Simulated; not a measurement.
# Simulated STM of Mo(111), part 2 of 3

Wanted: filled- and empty-state images of Mo(111).

Plane-wave DFT, r2SCAN, built-in PAW (the session's first sound run).

So far, work function, upper face (eV): step 2 (relaxing the slab) 4.04.

## (3) Images and spectra

This step: plane-wave DFT, r2SCAN, built-in PAW; Tersoff-Hamann images.

In the Tersoff-Hamann model the current follows the density of the states between the Fermi level and the bias, at the tip's place. That density is a faint tail, so the mesh is dense, empty bands are added and converged tightly, and narrow windows give the spectrum.

The input, input.yaml:

```yaml
crystal:
  lattice:
    - [4.4547727179, 0.0, 0.0]
    - [-2.227386359, 3.8579463418, 0.0]
    - [0.0, 0.0, 25.1839400658]
  atoms:
    - { symbol: Mo, position: [0.0, 0.0, 0.3375166863] }
    - { symbol: Mo, position: [0.6666666667, 0.3333333333, 0.3736240894] }
    - { symbol: Mo, position: [0.3333333333, 0.6666666667, 0.4097314924] }
    - { symbol: Mo, position: [0.0, 0.0, 0.4403733971] }
    - { symbol: Mo, position: [0.6666666667, 0.3333333333, 0.4782040552] }
    - { symbol: Mo, position: [0.3333333333, 0.6666666667, 0.5171798041] }
    - { symbol: Mo, position: [0.0, 0.0, 0.5517342361] }
    - { symbol: Mo, position: [0.6666666667, 0.3333333333, 0.5923590473] }
    - { symbol: Mo, position: [0.3333333333, 0.6666666667, 0.620992621] }
    - { symbol: Mo, position: [0.0, 0.0, 0.6492167396] }
kpoints:
  mp_grid: { grid: [18, 18, 1] }
hamiltonian:
  xc: r2scan
scf:
  occupations: { method: fermi_dirac, width: 0.05 }
  convergence: { dr2_threshold: 1.0e-09 }
  n_extra_bands: 22
efield:
  axis: 3
  dipole_correction: true
  ramp_position: 0.97
  ramp_width: 0.06
output:
  band_densities:
    - { e_range: [-0.1, 0] }
    - { e_range: [-0.5, 0] }
    - { e_range: [-1.0, 0] }
    - { e_range: [0, 0.1] }
    - { e_range: [0, 0.5] }
    - { e_range: [0, 1.0] }
    - { e_range: [-2.0, -1.8] }
    - { e_range: [-1.8, -1.6] }
    - { e_range: [-1.6, -1.4] }
    - { e_range: [-1.4, -1.2] }
    - { e_range: [-1.2, -1.0] }
    - { e_range: [-1.0, -0.8] }
    - { e_range: [-0.8, -0.6] }
    - { e_range: [-0.6, -0.4] }
    - { e_range: [-0.4, -0.2] }
    - { e_range: [-0.2, 0.0] }
    - { e_range: [0.0, 0.2] }
    - { e_range: [0.2, 0.4] }
    - { e_range: [0.4, 0.6] }
    - { e_range: [0.6, 0.8] }
    - { e_range: [0.8, 1.0] }
    - { e_range: [1.0, 1.2] }
    - { e_range: [1.2, 1.4] }
    - { e_range: [1.4, 1.6] }
    - { e_range: [1.6, 1.8] }
    - { e_range: [1.8, 2.0] }
  band_residual_tolerance: 0.0001
  dos: { projected: true, e_range: [-5, 4] }
  write_potential: true
  write_density: true
  volumetric_format: npy
```

The run is started by

```console
> dft run input.yaml --threads 4 --pin off --max-ram 6144MiB --backend cpu --events-out ev --progress --plain --runs-dir out
```

Numbers of over 12 decimals in the logs are rounded to 6 here.

The program printed:

```text
[...]
Crystal: 10 atoms, lattice volume = 432.818 Å³
Basis set: ecut = 500 eV, 10981 PW (Γ), exchange–correlation on 144×144×768 points (64 copies of the dense FFT grid, shifted against one another)
Bands: 92, of which v1, the nominal top of the filled ones, is band 70 counted from 1 (69 counted from 0)
Symmetry: 6 space group operations
[...]
k-points: 37 of 324 (time reversal used)
[...]
SCF iter   1: F=—  HF=-49668.649977 eV  |F-HF|=—  |Δ(HF+E_count)|=         —  Δρ=8.40e-3  dr2=9.00e-1  dr2_τ=2.13e-1  ethr=1.77e-3  p=-0.019 e·Å  D=-7.80e-3 V/Å  ΔV_dip=0.20 eV  dr2_dipole=2.96e-2  V_vac-E_F(+/−)=3.74/3.55 eV  ⟨swp⟩=8.3  Hψ=15628  notcnv=0  defer=92
[...]
SCF iter  13: F=-49668.653252 eV  HF=-49668.653252 eV  |F-HF|=1.46e-10  |Δ(HF+E_count)|=  4.58e-10  Δρ=1.50e-7  dr2=2.21e-10  dr2_τ=1.17e-11  ethr=1.00e-12  p=-0.035 e·Å  D=-1.45e-2 V/Å  ΔV_dip=0.36 eV  dr2_dipole=1.35e-13  V_vac-E_F(+/−)=4.02/3.66 eV  ⟨swp⟩=15.9  Hψ=12066  notcnv=0
SCF 1 converged in 13 iterations: F = -49668.653252 eV  dr2 = 2.21e-10
[...]
NSCF: frozen V_eff on 15 k-points
[...]
SCF converged after 13 iterations
Free energy (F): -49668.653252 eV
[...]
Internal energy: -49668.581465 eV  (E = F + TS)
E sigma→0 (E₀):  -49668.617358 eV
Entropy (-TS):   -0.071788 eV (-7.179 meV/atom)
Fermi energy:    5.189069 eV
Dipole field:    D = -0.014462 V/Å  (p = -0.034591 e·Å, saw-weighted, corrected)
Work function:   Φ+ = 4.0218 eV   Φ− = 3.6576 eV
[...]
--- Band table (eV; the first three rows and the last of 37) ---
  k-point 0: bands = [... 66 lower, 3.8158, 3.9265, 3.9265, 4.5543, 5.3410, 6.0994, 6.5267, 6.5267, ... 18 higher]
  k-point 1: bands = [... 66 lower, 3.8939, 3.9361, 4.0245, 4.5717, 5.3447, 6.1072, 6.4811, 6.4980, ... 18 higher]
  k-point 2: bands = [... 66 lower, 4.0207, 4.0238, 4.2590, 4.6324, 5.3530, 6.1263, 6.3160, 6.4207, ... 18 higher]
  k-point 36: bands = [... 66 lower, 4.4805, 4.5017, 4.5317, 4.9727, 5.1339, 5.4860, 5.5001, 5.9278, ... 18 higher]
--- Band densities, each state counted as filled ---
  window                                       electrons  max residual (eV)  cut levels
  e_range: [-0.1, 0]                            0.586420             4.2e-6           0
  e_range: [-0.5, 0]                            4.580247             4.2e-6           0
  e_range: [-1, 0]                              7.487654             4.2e-6           0
  e_range: [0, 0.1]                             1.111111             1.4e-5           0
  e_range: [0, 0.5]                             4.697531             2.7e-5           0
  e_range: [0, 1]                               8.407407             3.5e-5           0
  e_range: [-2, -1.8]                           3.055556             2.9e-6           0
  e_range: [-1.8, -1.6]                         3.123457             2.8e-6           0
  e_range: [-1.6, -1.4]                         2.790123             3.0e-6           0
  e_range: [-1.4, -1.2]                         2.308642             2.4e-6           0
  e_range: [-1.2, -1]                           1.697531             2.6e-6           0
  e_range: [-1, -0.8]                           1.592593             2.7e-6           0
  e_range: [-0.8, -0.6]                         0.759259             2.8e-6           0
  e_range: [-0.6, -0.4]                         1.703704             2.9e-6           0
  e_range: [-0.4, -0.2]                         2.049383             3.1e-6           0
  e_range: [-0.2, 0]                            1.382716             4.2e-6           0
  e_range: [0, 0.2]                             2.191358             2.7e-5           0
  e_range: [0.2, 0.4]                           1.432099             2.7e-5           0
  e_range: [0.4, 0.6]                           1.407407             3.1e-5           0
  e_range: [0.6, 0.8]                           1.493827             3.3e-5           0
  e_range: [0.8, 1]                             1.882716             3.5e-5           0
  e_range: [1, 1.2]                             3.222222             3.5e-5           0
  e_range: [1.2, 1.4]                           4.166667             3.5e-5           0
  e_range: [1.4, 1.6]                           2.604938             3.4e-5           0
  e_range: [1.6, 1.8]                           3.080247             3.5e-5           0
  e_range: [1.8, 2]                             3.388889             3.4e-5           0
```

Wall time 90 s (4 threads of Intel Xeon Platinum 8488C (Sapphire Rapids), shared host); peak memory 3.4 GiB; 5.9 min of CPU time.

Numbers from this step:

| Property | Result |
| --- | --- |
| energy at zero smearing | -49668.6174 eV |
| work function, upper face | 4.022 eV |
| work function, lower face | 3.658 eV |
| dipole along the normal | -0.03459 e·Å |
| decay constant at -0.1 V | 1.140 Å⁻¹ |
| decay constant at -0.5 V | 1.120 Å⁻¹ |
| decay constant at -1 V | 1.117 Å⁻¹ |
| decay constant at +0.1 V | 1.121 Å⁻¹ |
| decay constant at +0.5 V | 1.097 Å⁻¹ |
| decay constant at +1 V | 1.002 Å⁻¹ |
| step between the vacuum levels | 0.3642 eV |

Tip height over the top atom over a1 and a2. Constant current at the density 8.201e-05 e/Å^3, sample bias +0.1 V.

Ten even steps from '_' (2.79 Å) to '@' (3.19 Å):
```
::::--==++******####******++==--::::
::--==++**####%%%%%%####**++==--::::
--==++**##%%%%%%%%%%%%##**++==--::::
==++**##%%@@@@@@@@@@%%##**++==------
==**##%%@@@@@@@@@@@@%%##**==--------
++**##%%@@@@@@@@@@%%##**++==--::--==
++**%%%%@@@@@@@@%%%%**++==--::::--==
++##%%%%@@@@@@%%%%##++==--::..::--==
++##%%%%@@@@%%%%##++==--::....::--==
++**##%%%%%%##**++==--....__....--==
++**########**++==--..________..--==
++**********++==--::..______..::--==
==++++++++====--::..________..::--==
==========----::......__......::----
------------::::::::....::::::::----
::::::::--------------------------::
::::::::----================----::::
::::::--====++++++++++++++====--::::
```
Columns: a1 from 0 to 0.944; rows upwards: a2 from 0 to 0.944.

Tip height over the top atom over a1 and a2. Constant current at the density 3.126e-04 e/Å^3, sample bias +0.5 V.

Values in Å, 12 rows by 16 columns, each cell a mean:
```
2.96 2.97 2.99 3.01 3.03 3.05 3.06 3.06 3.06 3.06 3.04 3.03 3.00 2.98 2.96 2.95
2.97 2.99 3.02 3.05 3.07 3.09 3.10 3.10 3.10 3.08 3.06 3.04 3.01 2.98 2.96 2.96
2.99 3.02 3.06 3.09 3.11 3.13 3.13 3.13 3.11 3.09 3.06 3.02 2.99 2.96 2.95 2.96
3.00 3.04 3.08 3.11 3.13 3.14 3.14 3.13 3.11 3.07 3.04 2.99 2.96 2.94 2.94 2.96
3.01 3.06 3.09 3.12 3.13 3.14 3.13 3.11 3.07 3.03 2.98 2.94 2.91 2.91 2.93 2.96
3.02 3.06 3.09 3.11 3.12 3.12 3.10 3.07 3.02 2.97 2.93 2.89 2.87 2.88 2.92 2.96
3.01 3.05 3.08 3.09 3.09 3.07 3.04 3.00 2.95 2.90 2.86 2.83 2.84 2.87 2.91 2.96
3.01 3.04 3.05 3.06 3.05 3.02 2.99 2.95 2.89 2.85 2.82 2.82 2.83 2.87 2.92 2.96
2.99 3.01 3.01 3.01 2.99 2.97 2.93 2.90 2.86 2.84 2.83 2.84 2.86 2.89 2.93 2.96
2.97 2.98 2.98 2.97 2.96 2.94 2.92 2.90 2.88 2.87 2.87 2.88 2.90 2.92 2.94 2.96
2.96 2.96 2.96 2.96 2.95 2.95 2.95 2.94 2.94 2.94 2.94 2.94 2.95 2.95 2.95 2.95
2.95 2.95 2.96 2.97 2.98 2.99 2.99 3.00 3.00 3.00 2.99 2.99 2.98 2.97 2.96 2.95
```
Columns: a1 from 0 to 0.944; rows upwards: a2 from 0 to 0.944.

Tip height over the top atom over a1 and a2. Constant current at the density 3.913e-06 e/Å^3, sample bias +0.5 V.

Ten even steps from '0' (4.95 Å) to '9' (5.07 Å):
```
001234566665432100
012356777776532100
123567888876532100
235678999876532111
346789999876432112
457899999875432123
467899998764322223
567899987654322234
567888876543211234
567777765432111234
456666544321111234
445554433211111233
333333322111111223
222222222111112222
111111122222222111
000011223333322110
000012334444332100
000123445554432100
```
Columns: a1 from 0 to 0.944; rows upwards: a2 from 0 to 0.944.

Tip height over the top atom over a1 and a2. Constant current at the density 6.663e-04 e/Å^3, sample bias +1 V.

Values in Å, 12 rows by 16 columns, each cell a mean:
```
3.11 3.10 3.08 3.06 3.04 3.02 3.00 2.99 2.99 3.00 3.02 3.04 3.07 3.09 3.10 3.11
3.09 3.08 3.07 3.05 3.04 3.02 3.02 3.01 3.02 3.03 3.04 3.06 3.07 3.08 3.09 3.09
3.05 3.04 3.04 3.04 3.03 3.03 3.03 3.03 3.03 3.04 3.04 3.04 3.04 3.05 3.05 3.05
3.01 3.01 3.02 3.03 3.03 3.03 3.03 3.03 3.03 3.02 3.01 3.00 3.00 3.00 3.00 3.00
2.97 2.99 3.01 3.02 3.03 3.03 3.03 3.01 2.99 2.97 2.95 2.93 2.92 2.92 2.93 2.94
2.95 2.99 3.01 3.03 3.03 3.03 3.01 2.99 2.96 2.92 2.89 2.86 2.85 2.86 2.88 2.92
2.96 3.00 3.02 3.04 3.03 3.02 2.99 2.95 2.90 2.85 2.81 2.79 2.80 2.82 2.87 2.91
2.99 3.03 3.04 3.05 3.04 3.01 2.97 2.92 2.86 2.81 2.77 2.77 2.79 2.83 2.89 2.94
3.04 3.06 3.07 3.06 3.04 3.00 2.95 2.89 2.83 2.79 2.78 2.79 2.83 2.89 2.94 3.00
3.07 3.09 3.09 3.07 3.04 3.00 2.95 2.89 2.85 2.82 2.83 2.85 2.90 2.95 3.00 3.04
3.11 3.11 3.10 3.07 3.04 3.00 2.95 2.92 2.89 2.89 2.91 2.94 2.98 3.02 3.06 3.09
3.12 3.11 3.10 3.07 3.04 3.00 2.97 2.95 2.94 2.95 2.97 3.00 3.03 3.06 3.09 3.11
```
Columns: a1 from 0 to 0.944; rows upwards: a2 from 0 to 0.944.

Density over a1 and a2. Constant height 5 Å over the top atom, sample bias -1 V.

Ten even steps from '_' (4.95 × 1e-6 e/Å³) to '@' (5.57 × 1e-6 e/Å³):
```
____..::--====++++++++====--::..____
__..::--==++****##****++==--::..____
..::--==++**##%%%%##**++==--::..____
::--==++##%%%%@@%%%%##++==--::......
::==++**%%@@@@@@@@%%**++==::........
--==**##%%@@@@@@%%##**==--::......::
--++**%%@@@@@@@@%%**++--::........::
==++##%%%%@@%%%%##++==::....__....::
==++**##%%%%##**++==--....____....--
==++****##****++==--::..______..::--
--==++++++++==--::....________....::
--==========--::....__________....::
::--------::::....____________....::
::::::::::......______________......
....................................
________............::............__
________....::::::----::::::....____
______..::::----======----::::..____
```
Columns: a1 from 0 to 0.944; rows upwards: a2 from 0 to 0.944.

Local density of states 4 A over the top atom against energy, zero at the Fermi level; values in e/(Å³ eV):

| energy (eV) | mean over the cell | over Mo (atom 10) |
| --- | --- | --- |
| -1.90 | 1.4e-5 | 1.9e-5 |
| -1.70 | 1.4e-5 | 2.1e-5 |
| -1.50 | 2.2e-5 | 2.1e-5 |
| -1.30 | 1.2e-5 | 9.7e-6 |
| -1.10 | 1.8e-5 | 2.5e-5 |
| -0.90 | 2.1e-5 | 2.3e-5 |
| -0.70 | 3.0e-5 | 3.3e-5 |
| -0.50 | 7.9e-5 | 9.2e-5 |
| -0.30 | 8.1e-5 | 7.1e-5 |
| -0.10 | 3.8e-5 | 2.6e-5 |
| -0.05 | 4.6e-5 | 3.2e-5 |
| 0.05 | 9.0e-5 | 7.1e-5 |
| 0.10 | 1.1e-4 | 9.4e-5 |
| 0.30 | 3.9e-5 | 2.9e-5 |
| 0.50 | 4.0e-5 | 4.4e-5 |
| 0.70 | 4.1e-5 | 4.3e-5 |
| 0.90 | 2.3e-4 | 3.1e-4 |
| 1.10 | 2.7e-4 | 4.4e-4 |
| 1.30 | 1.1e-4 | 1.9e-4 |
| 1.50 | 1.5e-4 | 2.2e-4 |
| 1.70 | 3.3e-4 | 4.1e-4 |
| 1.90 | 1.7e-4 | 2.2e-4 |

States from -1 to 0 eV. The planar mean of the window's density by height over the top atom:

| height over the top atom (Å) | planar mean of the window's density (e/Å³) |
| --- | --- |
| 1.50 | 0.00867 |
| 1.75 | 0.00553 |
| 2.00 | 0.00345 |
| 2.25 | 0.00212 |
| 2.50 | 0.00128 |
| 2.75 | 7.6e-4 |
| 3.00 | 4.5e-4 |
| 3.25 | 2.6e-4 |
| 3.50 | 1.5e-4 |
| 3.75 | 8.7e-5 |
| 4.00 | 5.0e-5 |
| 4.25 | 2.8e-5 |
| 4.50 | 1.6e-5 |
| 4.75 | 9.1e-6 |
| 5.00 | 5.2e-6 |
| 5.25 | 2.9e-6 |
| 5.50 | 1.6e-6 |
| 5.75 | 9.3e-7 |
| 6.00 | 5.2e-7 |
| 6.25 | 2.9e-7 |
| 6.50 | 1.7e-7 |
| 6.75 | 9.2e-8 |
| 7.00 | 5.1e-8 |

Projected DOS per atom over height of the atomic layer and energy from the Fermi level. Layers: Mo Mo Mo Mo Mo Mo Mo Mo Mo Mo from below.

Ten even steps from '0' (0.22 states/eV) to '9' (3.00 states/eV), each cell a mean:
```
4656656354
3332365234
4346455444
7335234435
9654443657
4222221324
1210210111
3231211122
4121101323
3010001113
4110000113
6321112245
8534433335
5534333447
3422332344
2522452142
3554465453
1345445443
1333213331
1345333321
0244434321
0123334210
```
Columns: height of the atomic layer (Å) from 8.5 to 16.3 (not evenly spaced); rows upwards: energy from the Fermi level (eV) from -4.97 to 2.8.

Band density in the ca plane at fractional y = 0.000, with atoms of Mo within 0.2 Å of it.

Ten steps, logarithmic in the rise over the least value, from '0' (0.00 × 1e-2 Å⁻³) to '9' (1.97 × 1e-2 Å⁻³), each cell a mean:
```
00012468999853576543335886336999864210000000
00012467999743356544446887436899864311000000
00012456776533344444445665445677654321000000
00012345665444444344444444445566554321000000
00012345555455544334543334455655544321000000
00012344555555543335553223566655544321000000
00012344555555544334543333556655544321000000
00012345555444444344443344455555554321000000
00012356666433444444444555445666654321000000
00012457888643355544445776445788764321000000
00012468999753466544346887436899864211000000
00012468999853576533324786236899864210000000
```
Columns run along c (16.0 Å, from fractional 0.21 to 0.85 of the cell), rows up along a (4.5 Å). Atoms in or near the plane, at fractional coordinates: Mo at (0.34, 0.00), Mo at (0.44, 0.00), Mo at (0.55, 0.00), Mo at (0.65, 0.00).

Band density in the ca plane at fractional y = 0.000, with atoms of Mo within 0.2 Å of it.

Values in Å⁻³, 7 rows by 16 columns, each cell a mean:
```
0.00 0.01 0.06 0.14 0.04 0.03 0.03 0.01 0.04 0.03 0.06 0.11 0.02 0.00 0.00 0.00
0.00 0.00 0.02 0.05 0.01 0.01 0.01 0.01 0.02 0.01 0.02 0.04 0.01 0.00 0.00 0.00
0.00 0.00 0.01 0.02 0.01 0.01 0.01 0.02 0.01 0.01 0.02 0.02 0.01 0.00 0.00 0.00
0.00 0.00 0.01 0.01 0.01 0.01 0.01 0.02 0.01 0.01 0.02 0.02 0.01 0.00 0.00 0.00
0.00 0.00 0.01 0.02 0.01 0.01 0.01 0.02 0.01 0.01 0.02 0.02 0.01 0.00 0.00 0.00
0.00 0.00 0.03 0.08 0.02 0.02 0.02 0.01 0.03 0.02 0.03 0.06 0.01 0.00 0.00 0.00
0.00 0.01 0.07 0.15 0.05 0.04 0.03 0.01 0.05 0.03 0.08 0.12 0.02 0.00 0.00 0.00
```
Columns run along c (16.0 Å, from fractional 0.21 to 0.85 of the cell), rows up along a (4.5 Å). Atoms in or near the plane, at fractional coordinates: Mo at (0.34, 0.00), Mo at (0.44, 0.00), Mo at (0.55, 0.00), Mo at (0.65, 0.00).

Band density in the ca plane at fractional y = 0.000, with atoms of Mo within 0.2 Å of it.

Ten steps, logarithmic in the rise over the least value, from '0' (0.00 Å⁻³) to '9' (0.29 Å⁻³), each cell a mean:
```
00113578999865677754346777557899875321000000
00012457998654467654445776446788764321000000
00012346777543455444444555445677643211000000
00012334566543444344444444445565543210000000
00011234455544444345544333445555443210000000
00011233444555444445553333455555433210000000
00011234444544444445553333455555443210000000
00012234555544444344544334445555443210000000
00012345676543444444444444445666543211000000
00012356898643456544445665445788654311000000
00113468999754567654446776456899864321000000
00123579999965677754336777568999875321000000
```
Columns run along c (16.0 Å, from fractional 0.21 to 0.85 of the cell), rows up along a (4.5 Å). Atoms in or near the plane, at fractional coordinates: Mo at (0.34, 0.00), Mo at (0.44, 0.00), Mo at (0.55, 0.00), Mo at (0.65, 0.00).

By hand: a state at energy E under a flat barrier decays with κ = 0.512 √(barrier in eV) Å⁻¹. For the window at +0.1 V the mean barrier is 4.02 − (+0.05) = 3.97 eV, so κ = 1.02 Å⁻¹ for states at the zone centre; the fit gives 1.12 Å⁻¹. It is larger, as for states with momentum along the surface, which decay faster.

Over the biases and setpoints the corrugation runs from 0.052 to 0.42 Å.

(Part 2 of 3 ends here.)

[Logs are printed without paths, hosts, clocks, repeated set-up lines and the standing remarks that a program may print on its own settings, such as how far it seeks lower states.]

[Hosts, paths, dates, database ids (printed as entryN), source tags and the programs' standing remarks are cut or masked in the printed files.]
